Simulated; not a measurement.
# Hf(0001) / 1 layer Zr(0001) / Hf(0001): conductance against the plane-wave cutoff

A convergence study of Hf(0001) / 1 layer Zr(0001) / Hf(0001) over the plane-wave cutoff.

Program: an electronic-structure code. Level of theory: plane-wave DFT, PBE, PAW files; ballistic transport by layer matching (Landauer), zero bias. Results are calculated unless marked as measured.

### 1. The starting structure

The cell holds 10 atoms: 9 Hf and 1 Zr. Its edges and angles: a = 3.197 Å, b = 3.197 Å, c = 25.391 Å, α = 90.0°, β = 90.0°, γ = 120.0°. It derives from Hf and Zr. Regions: lead, 9 atoms (9 Hf); films, 1 atom (1 Zr). The structure is stacked along c, and the current runs across the ab planes.

### 2. Rung 1

This rung of a ladder sets the plane-wave cutoff to 150 eV, coarser than advised. Energies from -0.27 to 0.27 eV in steps of 0.036 eV cover the slope of the Fermi function at 300 K, so the program can form a conductance.

Contents of input.yaml:

```yaml
crystal:
  lattice:
    - [3.1967, 0.0, 0.0]
    - [-1.59835, 2.7684234083, 0.0]
    - [0.0, 0.0, 25.3907502685]
  atoms:
    - { symbol: Hf, position: [0.3333333333, 0.6666666667, 0.0497996312] }
    - { symbol: Hf, position: [0.6666666667, 0.3333333333, 0.1493988937] }
    - { symbol: Hf, position: [0.3333333333, 0.6666666667, 0.2489981561] }
    - { symbol: Hf, position: [0.6666666667, 0.3333333333, 0.3485974186] }
    - { symbol: Zr, position: [0.3333333333, 0.6666666667, 0.4502003688] }
    - { symbol: Hf, position: [0.6666666667, 0.3333333333, 0.5518033189] }
    - { symbol: Hf, position: [0.3333333333, 0.6666666667, 0.6514025814] }
    - { symbol: Hf, position: [0.6666666667, 0.3333333333, 0.7510018439] }
    - { symbol: Hf, position: [0.3333333333, 0.6666666667, 0.8506011063] }
    - { symbol: Hf, position: [0.6666666667, 0.3333333333, 0.9502003688] }
kpoints:
  mp_grid: { grid: [11, 11, 2] }
hamiltonian:
  xc: pbe
scf:
  occupations: { method: fermi_dirac, width: 0.1 }
output:
  transmission:
    leads: [[0, 2]]
    kmesh: [18, 18]
    e_range: [-0.27, 0.27]
    de: 0.036
basis:
  ecutwfc: 150
```

Started as:

```
dft run input.yaml --threads 4 --pin off --max-ram 8192MiB --backend cpu --events-out ev --progress --plain --runs-dir out
```

Numbers of over 12 decimals in the logs are rounded to 6 here.

What it wrote:

```text
Warning: basis.ecutwfc = 150 eV is below the records' recommended 420 eV, and the density's cutoff is lower with it unless basis.ecutrho_ratio is high enough to keep the records' density cutoff: compare with a run at a higher cutoff
Warning: basis.ecutrho_ratio 4 (ecutrho = 600 eV, dense FFT grid 15×15×108): the grid does not resolve the core-correction charge of Hf (measure 1.09 e/Å^2.5), Zr (0.20); warned from 0.08. The energy and each atom's force then go with where the atoms sit on the grid: [figures from the program's tests cut] If this deck is also warned that a cutoff or its ratio is below what is recommended, mend that before anything be [...]
Engine: dft, aarch64-unknown-linux-gnu
Pseudopotentials: kind: paw
Pseudopotential: Hf, paw, valence charge 26, recommended cutoff 420 eV (normal), Hf.paw
Pseudopotential: Zr, paw, valence charge 12, recommended cutoff 420 eV (normal), Zr.paw
Functional definition: PBE
  parameter kappa = 0.804
  parameter beta = 0.066725
  exchange = pbe_x(kappa = kappa, mu = beta*pi^2/3)
  correlation = pbe_c(beta = beta)
Crystal: 10 atoms, lattice volume = 224.704 Å³
Basis set: ecut = 150 eV, 957 PW (Γ)
Bands: 148, of which v1, the nominal top of the filled ones, is band 123 counted from 1 (122 counted from 0)
Symmetry: 12 space group operations
Space group: P-6m2 (ITA 187), of the structure as read, at distance tolerance 6.1e-5 Å
k-points: 32 of 242 (time reversal used)
Non-local potential: Hf, projectors of the file, l = 0: 3, l = 1: 2, l = 2: 2, l = 3: 3
Non-local potential: Zr, projectors of the file, l = 0: 3, l = 1: 2, l = 2: 2, l = 3: 2
PAW form: soft (Blöchl's): semilocal exchange-correlation on the pseudo side does not see the compensation charge
PAW one-centre angular grid: Hf, 590 points (default); XC on 64 Gauss nodes
PAW one-centre angular grid: Zr, 590 points (default); XC on 64 Gauss nodes
Initial density: superposition of atomic densities (neutral atoms: chi_scale 0, normalization atom), corrected by the library's trained network
Initial wavefunctions: pseudopotential atomic-orbital guess
Functional: x = pbe(κ = 0.804, μ = 0.219515), c = pbe(β = 0.066725)
SCF iter   1: F=—  HF=-145440.927690 eV  |F-HF|=—  |Δ(HF+E_count)|=         —  Δρ=1.99e-1  dr2=5.33e1  ethr=1.77e-3  ⟨swp⟩=3.9  Hψ=12339  notcnv=0  defer=21
preconditioner: auto → Kerker (q_TF=auto, 2.770 Å⁻¹)  [metal: Δε(μ)=0.004 eV  Ē_g=16.804 eV  σ=0.100 eV  W_gap=0.01  n_scr=100 (ndim 8)  ℏωp=37.2 eV  f_vac=0.000  D(μ)=7.92/eV (n_scr^D=74)]
SCF iter   2: F=—  HF=-145375.145472 eV  |F-HF|=—  |Δ(HF+E_count)|=    6.58e1  Δρ=8.88e-2  dr2=1.28e1  ethr=1.77e-3  ⟨swp⟩=2.9  Hψ=10678  notcnv=0  defer=99
SCF iter   3: F=—  HF=-145362.536903 eV  |F-HF|=—  |Δ(HF+E_count)|=    1.26e1  Δρ=1.09e-2  dr2=1.82e0  ethr=1.77e-3  ⟨swp⟩=2.3  Hψ=9297  notcnv=0  defer=99
SCF iter   4: F=—  HF=-145362.670184 eV  |F-HF|=—  |Δ(HF+E_count)|=   1.33e-1  Δρ=5.35e-3  dr2=4.87e-2  ethr=7.42e-4  ⟨swp⟩=2.6  Hψ=9470  notcnv=0  defer=97
SCF iter   5: F=—  HF=-145362.629972 eV  |F-HF|=—  |Δ(HF+E_count)|=   4.02e-2  Δρ=6.24e-4  dr2=1.10e-3  ethr=1.98e-5  ⟨swp⟩=2.1  Hψ=8975  notcnv=0  defer=89
SCF iter   6: F=—  HF=-145362.629501 eV  |F-HF|=—  |Δ(HF+E_count)|=   4.71e-4  Δρ=1.68e-4  dr2=5.07e-5  ethr=4.47e-7  ⟨swp⟩=2.0  Hψ=8580  notcnv=0  defer=89
SCF iter   7: F=—  HF=-145362.629500 eV  |F-HF|=—  |Δ(HF+E_count)|=   1.71e-6  Δρ=3.18e-5  dr2=2.81e-6  ethr=2.06e-8  ⟨swp⟩=2.0  Hψ=8663  notcnv=0  defer=89
SCF iter   8: F=-145362.629499 eV  HF=-145362.629499 eV  |F-HF|=4.57e-8  |Δ(HF+E_count)|=   9.82e-7  Δρ=4.67e-6  dr2=7.36e-8  ethr=4.07e-11  ⟨swp⟩=5.3  Hψ=15519  notcnv=0
SCF 1 converged in 8 iterations: F = -145362.629499 eV  dr2 = 7.36e-8
  greatest PAW one-centre occupation: 1.121 electrons in one spin orbital (limit 2), on the Zr atom at site 4 (counted from 0), in its partial waves of l = 1
transmission: 123 of 1221 steps passed
transmission: 245 of 1221 steps passed
[...]
transmission: 1221 of 1221 steps passed
SCF converged after 8 iterations
Free energy (F): -145362.629499 eV
Harris-Foulkes:  -145362.629499 eV  (|F-HF|=4.57e-8)
Internal energy: -145362.311426 eV  (E = F + TS)
E sigma→0 (E₀):  -145362.470462 eV
Entropy (-TS):   -0.318073 eV (-31.807 meV/atom)
Fermi energy:    19.137143 eV
--- Per-component energies (eV) ---
  E_band       = -1958.748367
  E_kinetic    = 4560.762678
  E_local      = -53867.187906  (includes V_loc(G=0)·N_el)
  E_nonlocal   = -10170.195944
  E_hartree    = 25015.963499
  E_xc         = -2906.676843
  E_vxc        = -2652.837805  (∫ρ·V_xc dr)
  E_paw        = -66397.691677  (= ΣΔE_a)
  E_vpaw       = 10138.791117  (= ΣTr[D̂ρ^β])
  E_aug_tail   = -0.004516  (compensation charges beyond the density's cutoff)
  E_ewald      = -41597.280716
  E_smearing   = -0.318073  (= −TS)
  E_closure    = 0.000000  (closes the sum)
  Σ components = -145362.629499   (vs F -145362.629499, Δ=0.00e0)
--- Band table (eV; the first three rows and the last of 32) ---
  k-point 0: bands = [... 119 lower, 19.9328, 19.9328, 19.9639, 19.9639, 19.9660, 19.9660, 19.9722, 19.9722, ... 21 higher]
  k-point 1: bands = [... 119 lower, 19.9077, 19.9077, 19.9150, 19.9150, 19.9564, 19.9736, 19.9897, 19.9897, ... 21 higher]
  k-point 2: bands = [... 119 lower, 19.6764, 19.6943, 19.6960, 19.7685, 19.7753, 19.7825, 20.0106, 20.0268, ... 21 higher]
  k-point 31: bands = [... 119 lower, 17.8580, 17.9013, 18.0589, 18.1073, 18.9624, 18.9834, 19.1296, 19.1410, ... 21 higher]
--- Transmission ---
  basis      : 31 plane waves across, 33 finite elements along
  points     : 37, standing for a mesh of 18 x 18
  filling    : by the input's occupations and mesh, since the crystals that have channels conduct as metals do. If one of these is a semiconductor, that mesh has misplaced its level
  energies   : 16 from -0.270000 to 0.270000 eV about the Fermi level, 0.036000 eV apart; the leads are filled to 0.000000 eV, and channels, transmission and decay are at 0.018000 eV
  crystal 0  : Hf2, at the sites [0, 2], period 5.0578 Å, over 22.76 Å; its Hamiltonian steps by up to 4.3 meV
    offset         : up to 0.0000 Å between an atom of the period and one for which it stands
    filled         : the energies don't show the level at which it is neutral, so that its conductances can be far off (widen output.transmission.e_range or lay more layers, and without a second SCF fill by fermi_dirac at their temperature on more k-points)
    channels       : 1.237654e0 a spin
    conductance    : 1.0714e15 S/m² at 300 K; may be off by some 0.0 % by where its bands' edges are placed, 8.6 % from the k-mesh
    slowest decay  : 0.0359 /Å at (0.3333, 0.0556)
  junction   : crystal 0 to crystal 0, -0.70 to 19.63 Å
    transmission   : 1.116830e0 a spin
    conductance    : 9.4060e14 S/m² at 300 K (8.8515e14 on every other point, 9.3906e14 on every other energy)
    error estimate : 0.2 % from the energy spacing and 0.3 % from band edges of the leads and from resonances (wavevectors taken as independent; lower de), 9.1 % from the k-mesh, 8.8 % from the steps of its leads' Hamiltonians or their offsets (lay more layers)
    resistance     : 1.3033e-4 Ω µm² beyond half of each lead's own
```

The job ended after 24 s (4 threads of Arm Neoverse V2, shared host; peak memory 0.63 GiB).

The run finished; it serves as a test, and its numbers are not taken as the result.

### 3. Rung 2

This rung of a ladder sets the plane-wave cutoff to 200 eV, coarser than advised.

input.yaml, as its differences from that of step 2:

```diff
@@ -29,2 +29,2 @@
 basis:
-  ecutwfc: 150
+  ecutwfc: 200
```

What it wrote:

```text
[...]
Crystal: 10 atoms, lattice volume = 224.704 Å³
Basis set: ecut = 200 eV, 1475 PW (Γ)
Bands: 148, of which v1, the nominal top of the filled ones, is band 123 counted from 1 (122 counted from 0)
Symmetry: 12 space group operations
[...]
k-points: 32 of 242 (time reversal used)
[...]
SCF iter   1: F=—  HF=-145638.132105 eV  |F-HF|=—  |Δ(HF+E_count)|=         —  Δρ=5.13e-2  dr2=3.12e0  ethr=1.77e-3  ⟨swp⟩=3.8  Hψ=12364  notcnv=0  defer=8
[...]
SCF iter   8: F=-145624.294067 eV  HF=-145624.294067 eV  |F-HF|=6.52e-9  |Δ(HF+E_count)|=   1.74e-7  Δρ=2.79e-6  dr2=1.98e-8  ethr=4.07e-11  ⟨swp⟩=5.5  Hψ=10476  notcnv=0
SCF 1 converged in 8 iterations: F = -145624.294067 eV  dr2 = 1.98e-8
[...]
transmission: 134 of 1332 steps passed
transmission: 267 of 1332 steps passed
[...]
transmission: 1332 of 1332 steps passed
SCF converged after 8 iterations
Free energy (F): -145624.294067 eV
[...]
Internal energy: -145623.992745 eV  (E = F + TS)
E sigma→0 (E₀):  -145624.143406 eV
Entropy (-TS):   -0.301322 eV (-30.132 meV/atom)
Fermi energy:    19.114230 eV
[...]
--- Band table (eV; the first three rows and the last of 32) ---
  k-point 0: bands = [... 119 lower, 19.8869, 19.9647, 19.9647, 20.0439, 20.0439, 20.0586, 20.0586, 20.0810, ... 21 higher]
  k-point 1: bands = [... 119 lower, 19.7906, 19.8921, 19.9612, 19.9612, 20.0269, 20.0269, 20.0963, 20.0963, ... 21 higher]
  k-point 2: bands = [... 119 lower, 19.5004, 19.6273, 19.7062, 19.7109, 19.8353, 19.8742, 20.1491, 20.1973, ... 21 higher]
  k-point 31: bands = [... 119 lower, 17.7950, 17.8492, 18.0231, 18.1059, 18.9249, 18.9437, 19.0751, 19.1280, ... 21 higher]
--- Transmission ---
  basis      : 37 plane waves across, 36 finite elements along
  points     : 37, standing for a mesh of 18 x 18
[...]
filled         : 77.0 meV over the level at which it is neutral
    channels       : 7.592593e-1 a spin
[...]
slowest decay  : 0.0454 /Å at (0.2222, 0.1667)
  junction   : crystal 0 to crystal 0, -0.70 to 19.63 Å
    transmission   : 6.480646e-1 a spin
[...]
resistance     : 2.5064e-4 Ω µm² beyond half of each lead's own
```

Elapsed: 29 s, on 4 threads; peak memory 0.73 GiB; 84 s of CPU time.

The run finished; it serves as a test, and its numbers are not taken as the result.

### 4. Rung 3

This rung of a ladder sets the plane-wave cutoff to 250 eV, coarser than advised.

input.yaml, as its differences from that of step 3:

```diff
@@ -29,2 +29,2 @@
 basis:
-  ecutwfc: 200
+  ecutwfc: 250
```

What it wrote:

```text
[...]
Crystal: 10 atoms, lattice volume = 224.704 Å³
Basis set: ecut = 250 eV, 1931 PW (Γ)
Bands: 148, of which v1, the nominal top of the filled ones, is band 123 counted from 1 (122 counted from 0)
Symmetry: 12 space group operations
[...]
k-points: 32 of 242 (time reversal used)
[...]
SCF iter   1: F=—  HF=-145670.065564 eV  |F-HF|=—  |Δ(HF+E_count)|=         —  Δρ=1.21e-2  dr2=2.88e-1  ethr=1.77e-3  ⟨swp⟩=3.8  Hψ=12351  notcnv=0  defer=13
[...]
SCF iter   9: F=-145667.674582 eV  HF=-145667.674582 eV  |F-HF|=2.47e-8  |Δ(HF+E_count)|=   3.46e-8  Δρ=1.87e-6  dr2=2.82e-8  ethr=4.07e-11  ⟨swp⟩=5.4  Hψ=10069  notcnv=0
SCF 1 converged in 9 iterations: F = -145667.674582 eV  dr2 = 2.82e-8
[...]
transmission: 148 of 1480 steps passed
transmission: 296 of 1480 steps passed
[...]
transmission: 1480 of 1480 steps passed
SCF converged after 9 iterations
Free energy (F): -145667.674582 eV
[...]
Internal energy: -145667.384624 eV  (E = F + TS)
E sigma→0 (E₀):  -145667.529603 eV
Entropy (-TS):   -0.289958 eV (-28.996 meV/atom)
Fermi energy:    19.197437 eV
[...]
--- Band table (eV; the first three rows and the last of 32) ---
  k-point 0: bands = [... 119 lower, 19.8532, 20.0987, 20.0987, 20.1900, 20.1900, 20.2102, 20.2102, 20.2343, ... 21 higher]
  k-point 1: bands = [... 119 lower, 19.9304, 20.0418, 20.0927, 20.0927, 20.1709, 20.1709, 20.2372, 20.2372, ... 21 higher]
  k-point 2: bands = [... 119 lower, 19.5455, 19.7535, 19.8400, 19.8501, 19.9788, 20.0207, 20.2823, 20.3248, ... 21 higher]
  k-point 31: bands = [... 119 lower, 17.8722, 17.9161, 18.0914, 18.1718, 18.9726, 18.9905, 19.1617, 19.2138, ... 21 higher]
--- Transmission ---
  basis      : 43 plane waves across, 40 finite elements along
  points     : 37, standing for a mesh of 18 x 18
[...]
filled         : 5.1 meV under the level at which it is neutral
    channels       : 6.851852e-1 a spin
[...]
slowest decay  : 0.0596 /Å at (0.1111, 0.1111)
  junction   : crystal 0 to crystal 0, -0.70 to 19.63 Å
    transmission   : 6.051613e-1 a spin
[...]
resistance     : 2.2276e-4 Ω µm² beyond half of each lead's own
```

The job ended after 33 s (4 threads; peak memory 0.86 GiB).

The run finished; it serves as a test, and its numbers are not taken as the result.

### 5. Rung 4

This rung of a ladder sets the plane-wave cutoff to 300 eV, coarser than advised.

input.yaml, as its differences from that of step 4:

```diff
@@ -29,2 +29,2 @@
 basis:
-  ecutwfc: 250
+  ecutwfc: 300
```

What it wrote:

```text
[...]
Crystal: 10 atoms, lattice volume = 224.704 Å³
Basis set: ecut = 300 eV, 2669 PW (Γ)
Bands: 148, of which v1, the nominal top of the filled ones, is band 123 counted from 1 (122 counted from 0)
Symmetry: 12 space group operations
[...]
k-points: 32 of 242 (time reversal used)
[...]
SCF iter   1: F=—  HF=-145675.583337 eV  |F-HF|=—  |Δ(HF+E_count)|=         —  Δρ=3.66e-3  dr2=1.36e-1  ethr=1.77e-3  ⟨swp⟩=3.6  Hψ=12748  notcnv=0  defer=8
[...]
SCF iter   8: F=-145675.458460 eV  HF=-145675.458460 eV  |F-HF|=3.11e-8  |Δ(HF+E_count)|=   5.07e-8  Δρ=3.59e-6  dr2=4.36e-8  ethr=4.07e-11  ⟨swp⟩=6.2  Hψ=13245  notcnv=0
SCF 1 converged in 8 iterations: F = -145675.458460 eV  dr2 = 4.36e-8
[...]
transmission: 145 of 1443 steps passed
transmission: 289 of 1443 steps passed
[...]
transmission: 1443 of 1443 steps passed
SCF converged after 8 iterations
Free energy (F): -145675.458460 eV
[...]
Internal energy: -145675.167596 eV  (E = F + TS)
E sigma→0 (E₀):  -145675.313028 eV
Entropy (-TS):   -0.290864 eV (-29.086 meV/atom)
Fermi energy:    19.254495 eV
[...]
--- Band table (eV; the first three rows and the last of 32) ---
  k-point 0: bands = [... 119 lower, 19.9348, 20.1511, 20.1511, 20.2367, 20.2367, 20.2604, 20.2604, 20.2868, ... 21 higher]
  k-point 1: bands = [... 119 lower, 19.9795, 20.0901, 20.1471, 20.1471, 20.2229, 20.2229, 20.2862, 20.2862, ... 21 higher]
  k-point 2: bands = [... 119 lower, 19.6036, 19.8072, 19.8911, 19.9013, 20.0276, 20.0688, 20.3361, 20.3803, ... 21 higher]
  k-point 31: bands = [... 119 lower, 17.9344, 17.9740, 18.1487, 18.2275, 19.0426, 19.0592, 19.2269, 19.2753, ... 21 higher]
--- Transmission ---
  basis      : 55 plane waves across, 39 finite elements along
  points     : 37, standing for a mesh of 18 x 18
[...]
filled         : 20.7 meV under the level at which it is neutral
    channels       : 6.851852e-1 a spin
[...]
slowest decay  : 0.0561 /Å at (0.1111, 0.1111)
  junction   : crystal 0 to crystal 0, -0.70 to 19.63 Å
    transmission   : 5.949011e-1 a spin
[...]
resistance     : 2.0543e-4 Ω µm² beyond half of each lead's own
```

Wall time 40 s (4 threads); peak memory 1 GiB.

The run finished; it serves as a test, and its numbers are not taken as the result.

### 6. Rung 5

This rung of a ladder sets the plane-wave cutoff to 360 eV, coarser than advised.

input.yaml, as its differences from that of step 5:

```diff
@@ -29,2 +29,2 @@
 basis:
-  ecutwfc: 300
+  ecutwfc: 360
```

What it wrote:

```text
[...]
Crystal: 10 atoms, lattice volume = 224.704 Å³
Basis set: ecut = 360 eV, 3427 PW (Γ)
Bands: 148, of which v1, the nominal top of the filled ones, is band 123 counted from 1 (122 counted from 0)
Symmetry: 12 space group operations
[...]
k-points: 32 of 242 (time reversal used)
[...]
SCF iter   1: F=—  HF=-145676.214095 eV  |F-HF|=—  |Δ(HF+E_count)|=         —  Δρ=3.39e-3  dr2=1.30e-1  ethr=1.77e-3  ⟨swp⟩=3.8  Hψ=13244  notcnv=0  defer=16
[...]
SCF iter   9: F=-145676.212479 eV  HF=-145676.212480 eV  |F-HF|=4.19e-9  |Δ(HF+E_count)|=   2.87e-8  Δρ=1.22e-6  dr2=5.16e-9  ethr=4.07e-11  ⟨swp⟩=6.3  Hψ=12594  notcnv=0
SCF 1 converged in 9 iterations: F = -145676.212479 eV  dr2 = 5.16e-9
[...]
transmission: 148 of 1480 steps passed
transmission: 296 of 1480 steps passed
[...]
transmission: 1480 of 1480 steps passed
SCF converged after 9 iterations
Free energy (F): -145676.212479 eV
[...]
Internal energy: -145675.921318 eV  (E = F + TS)
E sigma→0 (E₀):  -145676.066899 eV
Entropy (-TS):   -0.291161 eV (-29.116 meV/atom)
Fermi energy:    19.267839 eV
[...]
--- Band table (eV; the first three rows and the last of 32) ---
  k-point 0: bands = [... 119 lower, 19.9545, 20.1655, 20.1655, 20.2499, 20.2499, 20.2737, 20.2737, 20.3004, ... 21 higher]
  k-point 1: bands = [... 119 lower, 19.9918, 20.1023, 20.1615, 20.1615, 20.2363, 20.2363, 20.2998, 20.2998, ... 21 higher]
  k-point 2: bands = [... 119 lower, 19.6220, 19.8207, 19.9035, 19.9139, 20.0403, 20.0815, 20.3504, 20.3923, ... 21 higher]
  k-point 31: bands = [... 119 lower, 17.9502, 17.9878, 18.1624, 18.2399, 19.0584, 19.0744, 19.2424, 19.2896, ... 21 higher]
--- Transmission ---
  basis      : 61 plane waves across, 40 finite elements along
  points     : 37, standing for a mesh of 18 x 18
[...]
filled         : 24.1 meV under the level at which it is neutral
    channels       : 6.481481e-1 a spin
[...]
slowest decay  : 0.0113 /Å at (0.2222, 0.2222)
  junction   : crystal 0 to crystal 0, -0.70 to 19.63 Å
    transmission   : 5.840137e-1 a spin
[...]
resistance     : 2.0079e-4 Ω µm² beyond half of each lead's own
```

The job ended after 54 s (4 threads; peak memory 1.2 GiB).

The run finished; it serves as a test, and its numbers are not taken as the result.

(Continued in part 2 of 2.)

[Logs are printed without paths, hosts, clocks, repeated set-up lines and the standing remarks that a program may print on its own settings, such as how far it seeks lower states.]

[Hosts, paths, dates, database ids (printed as entryN), source tags and the programs' standing remarks are cut or masked in the printed files.]
